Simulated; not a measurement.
**Al(100) / 1 layer Au(100) / Al(100): conductance against the functional**

Aim: how far does the functional move the conductance of Al(100) / 1 layer Au(100) / Al(100), and what does each rung cost?

Calculated with an electronic-structure code; plane-wave DFT, LDA, PAW files; ballistic transport by layer matching (Landauer), zero bias, in the first sound run; inputs show where later runs differ.

Most raw output is cut from this account.

### 1. The starting structure

The cell holds 10 atoms: 9 Al and 1 Au. Cell: a = 2.862 Å, b = 2.862 Å, c = 20.286 Å, α = 90.0°, β = 90.0°, γ = 90.0°. It derives from Al and Au. Regions: lead, 9 atoms (9 Al); films, 1 atom (1 Au). The structure is stacked along c, and the current runs across the ab planes.

### 2. Rung 1

This rung of a ladder sets the functional to lda, with a cutoff of 420 eV. Energies from -0.27 to 0.27 eV in steps of 0.036 eV cover the slope of the Fermi function at 300 K, so the program can form a conductance.

Contents of input.yaml:

```yaml
crystal:
  lattice:
    - [2.862347037, 0.0, 0.0]
    - [0.0, 2.862347037, 0.0]
    - [0.0, 0.0, 20.285610602]
  atoms:
    - { symbol: Al, position: [0.0, 0.0, 0.0498872092] }
    - { symbol: Al, position: [0.5, 0.5, 0.1496616276] }
    - { symbol: Al, position: [0.0, 0.0, 0.249436046] }
    - { symbol: Al, position: [0.5, 0.5, 0.3492104645] }
    - { symbol: Au, position: [0.0, 0.0, 0.4501127908] }
    - { symbol: Al, position: [0.5, 0.5, 0.5510151171] }
    - { symbol: Al, position: [0.0, 0.0, 0.6507895355] }
    - { symbol: Al, position: [0.5, 0.5, 0.750563954] }
    - { symbol: Al, position: [0.0, 0.0, 0.8503383724] }
    - { symbol: Al, position: [0.5, 0.5, 0.9501127908] }
kpoints:
  mp_grid: { grid: [11, 11, 2] }
hamiltonian:
  xc: lda
scf:
  occupations: { method: fermi_dirac, width: 0.1 }
output:
  transmission:
    leads: [[0, 1]]
    kmesh: [16, 16]
    e_range: [-0.27, 0.27]
    de: 0.036
```

Command:

```bash
$ dft run input.yaml --threads 4 --pin off --max-ram 8192MiB --backend cpu --events-out ev --progress --plain --runs-dir out
```

The job ended after 15 s (4 threads of Arm Neoverse V2, shared host; peak memory 0.53 GiB).

Numbers from this step:

```
free energy                                                                : -17481.3570 eV
energy at zero smearing                                                    : -17481.2982 eV
Fermi energy                                                               : 9.094 eV
cell area                                                                  : 8.193 Å²
step of the lead's potential                                               : 19.3 meV
ballistic conductance of the lead                                          : 1.48e15 S/m²
estimated errors of the lead's conductance                                 : 0, 10.4, 0.1 % (band edges, k-mesh, distance from neutral)
lead conductance per cell                                                  : 1.565 G₀
conductance of the junction                                                : 7.55e14 S/m²
junction conductance per cell                                              : 0.7984 G₀
estimated errors of the junction's conductance                             : 0.1, 0, 12.6, 4, 0.4 % (energy step, band edges, k-mesh, leads' steps, distance from neutral)
area resistance that the stack adds (contact term taken off, spin by spin) : 0.6487 fΩ m²
```

Per spin. Table of transmission, zone mean by energy, zero at the Fermi level:

```
energy (eV)  transmission, zone mean
     -0.270                    0.748
     -0.234                    0.757
     -0.198                    0.767
     -0.162                    0.781
     -0.126                    0.774
     -0.090                    0.794
     -0.054                    0.781
     -0.018                    0.796
      0.018                    0.797
      0.054                    0.810
      0.090                    0.833
      0.126                    0.859
      0.162                    0.874
      0.198                    0.910
      0.234                    0.905
      0.270                    0.935
```

Per spin. The open channels, zone mean, lead by energy, zero at the Fermi level:

```
energy (eV)  open channels, zone mean, lead
     -0.270                            1.57
     -0.234                            1.54
     -0.198                            1.60
     -0.162                            1.60
     -0.126                            1.57
     -0.090                            1.57
     -0.054                            1.57
     -0.018                            1.57
      0.018                            1.57
      0.054                            1.54
      0.090                            1.63
      0.126                            1.66
      0.162                            1.66
      0.198                            1.69
      0.234                            1.73
      0.270                            1.79
```

Transmission over k1 and k2. At -0.0180 eV from the Fermi level (the log's summary may quote the solved energy on the other side of it).

Ten even steps from '0' (0.00) to '9' (2.14):
```
0956655444556659
8562310444013265
8622011111110226
8630002333200036
7511033333330115
6501233333332105
5441333333333144
5441333323333144
5441333333333144
6501233333332105
7511033333330115
8630002333200036
8622011111110226
8562310444013265
0956655444556659
9088876555678880
```
Columns: k1 (b1) from -0.5 to 0.438; rows upwards: k2 (b2) from -0.5 to 0.438.

The lead's potential steps by 19 meV from period to period, small in itself. The program estimates the junction's conductance to 13 % from the k-mesh, 0.4 % from the leads' distance from neutral and 4 % from their steps.

By hand: 1/G − 1/G_lead = 1/0.755 − 1/1.480 = 0.649 fΩ m² with G in 10¹⁵ S/m².

### 3. Rung 2

This rung of a ladder sets the functional to pbesol, with a cutoff of 420 eV.

This step: plane-wave DFT, PBEsol, PAW files; ballistic transport by layer matching (Landauer), zero bias.

input.yaml, as its differences from that of step 2:

```diff
@@ -19,3 +19,3 @@
 hamiltonian:
-  xc: lda
+  xc: pbesol
 scf:
```

The job ended after 15 s (4 threads; peak memory 0.54 GiB; 57 s of CPU time).

This step gave:

* free energy: -17728.5891 eV
* energy at zero smearing: -17728.5304 eV
* Fermi energy: 9.251 eV
* step of the lead's potential: 18.1 meV
* ballistic conductance of the lead: 1.44e15 S/m²
* estimated errors of the lead's conductance: 0, 12, 0.2 % (band edges, k-mesh, distance from neutral)
* lead conductance per cell: 1.528 G₀
* conductance of the junction: 7.31e14 S/m²
* junction conductance per cell: 0.7727 G₀
* estimated errors of the junction's conductance: 0, 0, 14.1, 3.7, 0.6 % (energy step, band edges, k-mesh, leads' steps, distance from neutral)
* area resistance that the stack adds (contact term taken off, spin by spin): 0.6763 fΩ m²

Per spin. Table of transmission, zone mean by energy, zero at the Fermi level:

```
energy (eV)  transmission, zone mean
     -0.270                    0.736
     -0.234                    0.746
     -0.198                    0.754
     -0.162                    0.760
     -0.126                    0.770
     -0.090                    0.768
     -0.054                    0.765
     -0.018                    0.758
      0.018                    0.771
      0.054                    0.796
      0.090                    0.815
      0.126                    0.838
      0.162                    0.886
      0.198                    0.884
      0.234                    0.889
      0.270                    0.912
```

The conductance of the junction is 7.3e14 S/m², 3.2 % under the 7.6e14 S/m² of the last finished run, within the error estimates, leads' steps apart, of 13 and 14 %.

### 4. Rung 3

This rung of a ladder sets the functional to pbe, with a cutoff of 420 eV.

This step: plane-wave DFT, PBE, PAW files; ballistic transport by layer matching (Landauer), zero bias.

input.yaml, as its differences from that of step 3:

```diff
@@ -19,3 +19,3 @@
 hamiltonian:
-  xc: pbesol
+  xc: pbe
 scf:
```

It took 15 s on 4 threads; peak memory 0.54 GiB; 56 s of CPU time.

This step gave:

```yaml
free_energy: -17987.3836 eV
energy_at_zero_smearing: -17987.3249 eV
fermi_energy: 9.328 eV
step_of_the_lead_s_potential: 17.8 meV
lead_conductance_per_cell: 1.526 G₀
conductance_of_the_junction: 7.28e14 S/m²
junction_conductance_per_cell: 0.7694 G₀
estimated_errors_of_the_junction_s_conductance: 0, 0, 14.1, 3.7, 0.5 % (energy step, band edges, k-mesh, leads' steps, distance from neutral)
area_resistance_that_the_stack_adds_contact_term_taken_off_spin_by_spin: 0.6816 fΩ m²
```

The conductance of the junction is 7.3e14 S/m², 0.42 % under the 7.3e14 S/m² of the last finished run, within the error estimates, leads' steps apart, of 14 and 14 %.

### 5. Rung 4

This rung of a ladder sets the functional to rpbe, with a cutoff of 420 eV.

This step: plane-wave DFT, RPBE, PAW files; ballistic transport by layer matching (Landauer), zero bias.

input.yaml, as its differences from that of step 4:

```diff
@@ -19,3 +19,3 @@
 hamiltonian:
-  xc: pbe
+  xc: rpbe
 scf:
```

Elapsed: 16 s, on 4 threads; peak memory 0.54 GiB.

Numbers from this step:

```
free energy                                                                : -18027.9584 eV
energy at zero smearing                                                    : -18027.8998 eV
Fermi energy                                                               : 9.436 eV
step of the lead's potential                                               : 16.7 meV
ballistic conductance of the lead                                          : 1.42e15 S/m²
estimated errors of the lead's conductance                                 : 0, 13.3, 0.2 % (band edges, k-mesh, distance from neutral)
lead conductance per cell                                                  : 1.501 G₀
conductance of the junction                                                : 7.15e14 S/m²
junction conductance per cell                                              : 0.7563 G₀
estimated errors of the junction's conductance                             : 0, 0, 14.8, 3, 0.4 % (energy step, band edges, k-mesh, leads' steps, distance from neutral)
area resistance that the stack adds (contact term taken off, spin by spin) : 0.6936 fΩ m²
```

Per spin. Transmission, zone mean against energy, zero at the Fermi level:

```
energy (eV)  transmission, zone mean
     -0.270                    0.712
     -0.234                    0.734
     -0.198                    0.744
     -0.162                    0.747
     -0.126                    0.751
     -0.090                    0.745
     -0.054                    0.747
     -0.018                    0.749
      0.018                    0.769
      0.054                    0.778
      0.090                    0.801
      0.126                    0.824
      0.162                    0.863
      0.198                    0.865
      0.234                    0.870
      0.270                    0.877
```

The conductance of the junction is 7.2e14 S/m², 1.7 % under the 7.3e14 S/m² of the last finished run, within the error estimates, leads' steps apart, of 14 and 15 %.

### 6. Rung 5, cutoff 500 eV

This rung of a ladder sets the functional to r2scan, with a cutoff of 500 eV.

This step: plane-wave DFT, r2SCAN, PAW files; ballistic transport by layer matching (Landauer), zero bias.

input.yaml, as its differences from that of step 5:

```diff
@@ -19,3 +19,3 @@
 hamiltonian:
-  xc: rpbe
+  xc: r2scan
 scf:
```

The job ended after 26 s (4 threads; peak memory 0.91 GiB; 98 s of CPU time).

Numbers from this step:

- free energy: -18027.6098 eV
- energy at zero smearing: -18027.5552 eV
- Fermi energy: 9.353 eV
- step of the lead's potential: 14.3 meV
- ballistic conductance of the lead: 1.40e15 S/m²
- estimated errors of the lead's conductance: 0, 14.5, 0.1 % (band edges, k-mesh, distance from neutral)
- lead conductance per cell: 1.476 G₀
- conductance of the junction: 7.08e14 S/m²
- junction conductance per cell: 0.7488 G₀
- estimated errors of the junction's conductance: 0.1, 0, 14.3, 2.5, 0.3 % (energy step, band edges, k-mesh, leads' steps, distance from neutral)
- area resistance that the stack adds (contact term taken off, spin by spin): 0.6956 fΩ m²

The conductance of the junction is 7.1e14 S/m², 1.00 % under the 7.2e14 S/m² of the last finished run, within the error estimates, leads' steps apart, of 15 and 14 %.

### 7. The ladder

Times are for 4 threads of Arm Neoverse V2, shared host. The series side by side:

```
no.    rung  conductance of the junction (S/m²)  area resistance that the stack adds (contact term taken off, spin by spin) (fΩ m²)  time  memory (GiB)
  1     lda                             7.55e14                                                                              0.6487  15 s          0.53
  2  pbesol                             7.31e14                                                                              0.6763  15 s          0.54
  3     pbe                             7.28e14                                                                              0.6816  15 s          0.54
  4    rpbe                             7.15e14                                                                              0.6936  16 s          0.54
  5  r2scan                             7.08e14                                                                              0.6956  26 s          0.91
```

The runs together. Transmission, zone mean against energy, zero at the Fermi level:

```
energy (eV)    lda  pbesol    pbe   rpbe  r2scan
     -0.270  0.748   0.736  0.734  0.712   0.706
     -0.234  0.757   0.746  0.743  0.734   0.712
     -0.198  0.767   0.754  0.751  0.744   0.714
     -0.162  0.781   0.760  0.759  0.747   0.707
     -0.126  0.774   0.770  0.773  0.751   0.717
     -0.090  0.794   0.768  0.765  0.745   0.724
     -0.054  0.781   0.765  0.760  0.747   0.730
     -0.018  0.796   0.758  0.754  0.749   0.741
      0.018  0.797   0.771  0.766  0.769   0.757
      0.054  0.810   0.796  0.793  0.778   0.748
      0.090  0.833   0.815  0.811  0.801   0.799
      0.126  0.859   0.838  0.834  0.824   0.808
      0.162  0.874   0.886  0.881  0.863   0.827
      0.198  0.910   0.884  0.879  0.865   0.836
      0.234  0.905   0.889  0.884  0.870   0.843
      0.270  0.935   0.912  0.907  0.877   0.849
```

### 8. Results

```
conductance, functional lda    : 0.755×10¹⁵ S/m²
conductance, functional pbesol : 0.7307×10¹⁵ S/m²
conductance, functional pbe    : 0.7276×10¹⁵ S/m²
conductance, functional rpbe   : 0.7153×10¹⁵ S/m²
conductance, functional r2scan : 0.7081×10¹⁵ S/m²
```

In words: Over the ladder the conductance spans 6.6 %. The choices span 6.6 % in the conductance and a factor of 1.7 in time; none of them is the reference. Spin-orbit coupling is left out, which matters for Au. The program's error estimate for the conductance, leads' steps apart, is near 15 %. Au(100) is compressed by 0.74 % in plane to fit Al(100).

[Logs are printed without paths, hosts, clocks, repeated set-up lines and the standing remarks that a program may print on its own settings, such as how far it seeks lower states.]

[Hosts, paths, dates, database ids (printed as entryN), source tags and the programs' standing remarks are cut or masked in the printed files.]
